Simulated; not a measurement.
## MoS2/WS2 (heterobilayer): the gap up the ladder of methods

Wanted: a ladder of band gaps for MoS2/WS2 (heterobilayer), from density functionals to G0W0.

Program: an electronic-structure code. Level of theory: density functionals, hybrids and G0W0, plane waves, PAW. Results are calculated unless marked as measured.

This is a report of a sequence of runs, with most program output left out.

## Step 1: The structure

The cell holds 6 atoms: 1 Mo, 4 S and 1 W. Cell: a = 3.155 Å, b = 3.155 Å, c = 42.800 Å, α = 90.0°, β = 90.0°, γ = 120.0°. Regions: layer 1 (MoS2), 3 atoms (1 Mo and 2 S); layer 2 (WS2), 3 atoms (1 W and 2 S). Vacuum lies along c.

Structure file:

```cif
data_structure
_symmetry_space_group_name_H-M 'P 1'
_symmetry_Int_Tables_number 1
_cell_length_a 3.1545
_cell_length_b 3.1545
_cell_length_c 42.8000
_cell_angle_alpha 90.000
_cell_angle_beta 90.000
_cell_angle_gamma 120.000
_cell_volume 368.85
loop_
_atom_site_label
_atom_site_type_symbol
_atom_site_fract_x
_atom_site_fract_y
_atom_site_fract_z
_atom_site_occupancy
Mo1 Mo 0.33333 0.66667 0.42234 1
S2 S 0.66667 0.33333 0.45891 1
S3 S 0.66667 0.33333 0.38572 1
W4 W 0.00000 0.00000 0.57742 1
S5 S 0.66667 0.33333 0.61428 1
S6 S 0.66667 0.33333 0.54059 1
```

The structure was relaxed with PBE-D3(BJ). In the band run's own cell and settings the largest force is 0.11 eV/Å. The runs that relaxed it are not among those shown. Spin-orbit coupling is left out unless a step names it. The default PAW set here is soft_2. Its files were made with PBE. The Coulomb interaction is cut off across the vacuum.

## Step 2: PBE on the 9×9×1 mesh

Levels along a band path and on the mesh show where this functional puts the band edges.

This step: DFT, PBE, plane waves, PAW.

The input, input.yaml:

```yaml
crystal:
  lattice:
    - [3.1545418407, 0.0, 0.0]
    - [-1.5772709203, 2.7319133713, 0.0]
    - [0.0, 0.0, 42.8]
  atoms:
    - { symbol: Mo, position: [0.3333333333, 0.6666666667, 0.4223355719] }
    - { symbol: S, position: [0.6666666667, 0.3333333333, 0.4589079125] }
    - { symbol: S, position: [0.6666666667, 0.3333333333, 0.3857211132] }
    - { symbol: W, position: [0.0, 0.0, 0.5774157734] }
    - { symbol: S, position: [0.6666666667, 0.3333333333, 0.6142788868] }
    - { symbol: S, position: [0.6666666667, 0.3333333333, 0.5405943044] }
  periodic: [true, true, false]
kpoints:
  mp_grid: { grid: [9, 9, 1] }
  band_path:
    path:
      - [0, 0, 0]
      - [0.5, 0, 0]
      - [0.3333333333333, 0.3333333333333, 0]
      - [0, 0, 0]
    npoints: 6
hamiltonian:
  xc: pbe
scf:
  occupations: { method: fermi_dirac, width: 0.02 }
  n_extra_bands: 6
output:
  eigenvalues: true
  forces: true
  stress: true
  write_density: true
  write_potential: true
  elf: true
  volumetric_format: npy
```

On the command line:

```bash
$ dft run input.yaml --threads 3 --pin off --max-ram 64512MiB --backend cuda --events-out ev --progress --plain --runs-dir out --devices 1 --max-vram 24GiB  # rebuilt from the run's record
```

Elapsed: 4 s, on 1 × NVIDIA H100 80GB HBM3 (shared by 3 runs) with 3 threads of AMD EPYC 7R13 (Zen 3), shared host; peak memory 1.1 GiB; 4.5 s of CPU time.

Numbers from this step:

* filled bands: 26
* gap: 1.429 eV
* valence top at: Γ
* conduction bottom at: K
* least direct gap: 1.551 eV
* cell height: 42.8 Å
* thickness between outer atoms: 9.782 Å
* ionisation potential (top face): 5.563 eV
* electron affinity (top face): 4.134 eV

Over mesh and path the gap is 1.429 eV, from k = Γ to k = (0.333, 0.333, 0.000). The least direct gap found is 1.551 eV, at k = (0.333, 0.333, 0.000).

## Step 3: PBE+SOC on the 9×9×1 mesh

This run has two-component orbitals with spin-orbit coupling.

This step: DFT, PBE with spin-orbit coupling, plane waves, PAW.

input.yaml, the sections that differ from step 2:

```yaml
kpoints:
  mp_grid: { grid: [9, 9, 1] }
  band_path:
    path: [[0.0, 0.0, 0.0], [0.5, 0.0, 0.0], [0.3333333333, 0.3333333333, 0.0]]
    npoints: 1
scf:
  occupations: { method: fixed }
  n_extra_bands: 12
magnetization:
  noncollinear: true
  spin_orbit: true
output:
  eigenvalues: true
  forces: true
  stress: true
# crystal, hamiltonian: as in step 2
```

Wall time 8.1 s (1 × NVIDIA H100 80GB HBM3 (shared by 3 runs) with 3 threads); peak memory 1.1 GiB.

This step gave:

```
gap                             : 1.331 eV
valence top at                  : K
conduction bottom at            : K
least direct gap                : 1.331 eV
cell height                     : 42.8 Å
thickness between outer atoms   : 9.782 Å
ionisation potential (top face) : 5.467 eV
electron affinity (top face)    : 4.137 eV
```

Over mesh and listed points the gap is 1.331 eV, direct, at k = (0.333, 0.333, 0.000). PBE+SOC against PBE: 1.331 − 1.429 = −0.098 eV. Mesh, set of files and cutoff are the same, but the valence top lies at another k point, so this need not be the shift of one pair of states. The spin-orbit run sees mesh and listed points alone, so its gap is an upper bound: the coupling can move an edge off these points, the more so as this crystal has no centre of inversion, and the change over the zone, its sign included where it is small, is not known.

## Step 4: HSE06 on the 9×9×1 mesh

HSE06 mixes in a quarter of exact exchange at short range.

This step: DFT, HSE06, plane waves, PAW.

Edit input.yaml of step 3 so:

```diff
@@ -19,12 +19,11 @@
 hamiltonian:
-  xc: pbe
+  xc: hse06
 scf:
   occupations: { method: fixed }
-  n_extra_bands: 12
-magnetization:
-  noncollinear: true
-  spin_orbit: true
+  n_extra_bands: 6
 output:
   eigenvalues: true
-  forces: true
-  stress: true
+  write_density: true
+  write_potential: true
+  elf: true
+  volumetric_format: npy
```

Elapsed: 29 s, on 1 × NVIDIA H100 80GB HBM3 (shared by 3 runs) with 3 threads; peak memory 2 GiB.

This step gave:

```
gap                             : 1.911 eV
valence top at                  : Γ
conduction bottom at            : K
least direct gap                : 1.999 eV
ionisation potential (top face) : 6.004 eV
electron affinity (top face)    : 4.092 eV
exact-exchange fraction         : 0.25
```

Over mesh and listed points the gap is 1.911 eV, from k = Γ to k = (0.333, 0.333, 0.000). The least direct gap found is 1.999 eV, at k = (0.333, 0.333, 0.000). HSE06 against PBE: 1.911 − 1.429 = +0.482 eV, with the same mesh, files and cutoff, and both edges at the same k points. The program's warnings for this run: xc potential rough in thin density.

## Step 5: G0W0@PBE, 9×9×1 mesh, 599 empty bands, screening to 80 eV

G0W0 replaces the xc potential by a self-energy built once from the orbitals of the start. Levels are corrected in the window of bands that the input names, at points of the mesh.

This step: G0W0 on PBE, plane waves, PAW.

Edit input.yaml of step 4 so:

```diff
@@ -15,15 +15,12 @@
   mp_grid: { grid: [9, 9, 1] }
-  band_path:
-    path: [[0.0, 0.0, 0.0], [0.5, 0.0, 0.0], [0.3333333333, 0.3333333333, 0.0]]
-    npoints: 1
 hamiltonian:
-  xc: hse06
+  xc: pbe
 scf:
   occupations: { method: fixed }
-  n_extra_bands: 6
-output:
-  eigenvalues: true
-  write_density: true
-  write_potential: true
-  elf: true
-  volumetric_format: npy
+  convergence: { dr2_threshold: 1.0e-10 }
+gw:
+  n_empty_bands: 599
+  ecut_chi: 80.0
+  qp_bands: [v2, c2]
+  qp_kpoints: band_edges
+  screening: { model: contour_deformation }
```

It took 75 s on 1 × NVIDIA H100 80GB HBM3 (shared by 3 runs) with 3 threads; peak memory 3 GiB.

This step gave:

```
bands summed                                    : 625
plane waves in the screening matrix             : 567
G0W0 gap over the corrected points              : 2.261 eV
k of the valence top                            : 0, 0, 0
k of the conduction bottom                      : 0.3333, 0.3333, 0
starting gap on the mesh                        : 1.429 eV
Z at the valence top                            : 0.7389
Z at the conduction bottom                      : 0.7263
least direct G0W0 gap over the corrected points : 2.420 eV
```

Over 9 of 12 irreducible mesh points the G0W0 gap is 2.261 eV, from k = Γ to k = (0.333, 0.333, 0.000). The PBE gap of this run on the mesh is 1.429 eV. The two states that bound the G0W0 gap lie that far apart at the start, so the correction of the gap is 2.261 − 1.429 = +0.832 eV.

## Step 6: Gap and time by level

Each gap is the least one over the points named; times are wall times on shared hosts, not benchmarks. A G0W0 time includes the run's own self-consistent start. Runs with listed points see these and the mesh alone, so an edge that moves elsewhere is missed.

```
   level   mesh       files, cutoff  bands summed, screening                           points  gap (eV)            valence top      conduction bottom  least direct gap (eV)   time
     PBE  9×9×1  soft_2 PAW, 420 eV                        -                    mesh and path     1.429                      Γ  (0.333, 0.333, 0.000)                  1.551    4 s
 PBE+SOC  9×9×1  soft_2 PAW, 420 eV                        -           mesh and listed points     1.331  (0.333, 0.333, 0.000)  (0.333, 0.333, 0.000)                  1.331  8.1 s
   HSE06  9×9×1  soft_2 PAW, 420 eV                        -           mesh and listed points     1.911                      Γ  (0.333, 0.333, 0.000)                  1.999   29 s
G0W0@PBE  9×9×1  soft_2 PAW, 420 eV               625, 80 eV  9 of 12 irreducible mesh points     2.261                      Γ  (0.333, 0.333, 0.000)                  2.420   75 s
```

## Step 7: What came out

| Item | Value |
| --- | --- |
| PBE, over mesh and path | 1.429 eV |
| PBE+SOC, over mesh and listed points | 1.331 eV |
| HSE06, over mesh and listed points | 1.911 eV |
| G0W0@PBE, over 9 of 12 irreducible mesh points | 2.261 eV |
| known limits | finite bands, screening cutoff and k mesh; no spin-orbit coupling in G0W0 |

The rows run from 1.331 eV (PBE+SOC) to 2.261 eV (G0W0@PBE). They differ in the points over which the gap was sought as well as in level, so only pairs that share these are like for like. HSE06 against PBE: 1.911 − 1.429 = +0.482 eV, with the same mesh, files and cutoff, and both edges at the same k points. G0W0@PBE moves the gap of its own start on the mesh by 2.261 − 1.429 = +0.832 eV, between the same two levels. Both edges that PBE shows over mesh and path lie at k points where levels were corrected. Levels at other points were not corrected, so a lower G0W0 gap elsewhere in the zone is not ruled out. What spin-orbit coupling does to the G0W0 levels was not computed, so no sum with the G0W0 gap is formed. For G0W0@PBE: no second run with other bands and screening cutoff is shown, so the distance to the basis limit is not known. The G0W0 runs are scalar-relativistic. No pair of G0W0 runs that differ in the mesh alone is shown (9×9×1 is a supercell whose nearest images lie 28 Å apart), so the error from the mesh is not known here. G0W0 is shown with one set of atomic data (soft_2 PAW), so the error from the files is not known here.

[Paths, hosts, dates, memory and timing lines, banners, echoed tables and standing remarks are left out of the program output.]

[Logs are printed without paths, hosts, clocks, repeated set-up lines and the standing remarks that a program may print on its own settings, such as how far it seeks lower states.]

[Runs of the session that timed out or met a known fault of the program may be left out.]

[Cells called generated may have been cut or substituted from an entry of the Crystallography Open Database or the Materials Project.]

[Hosts, paths, dates, database ids (printed as entryN), source tags and the programs' standing remarks are cut or masked in the printed files.]
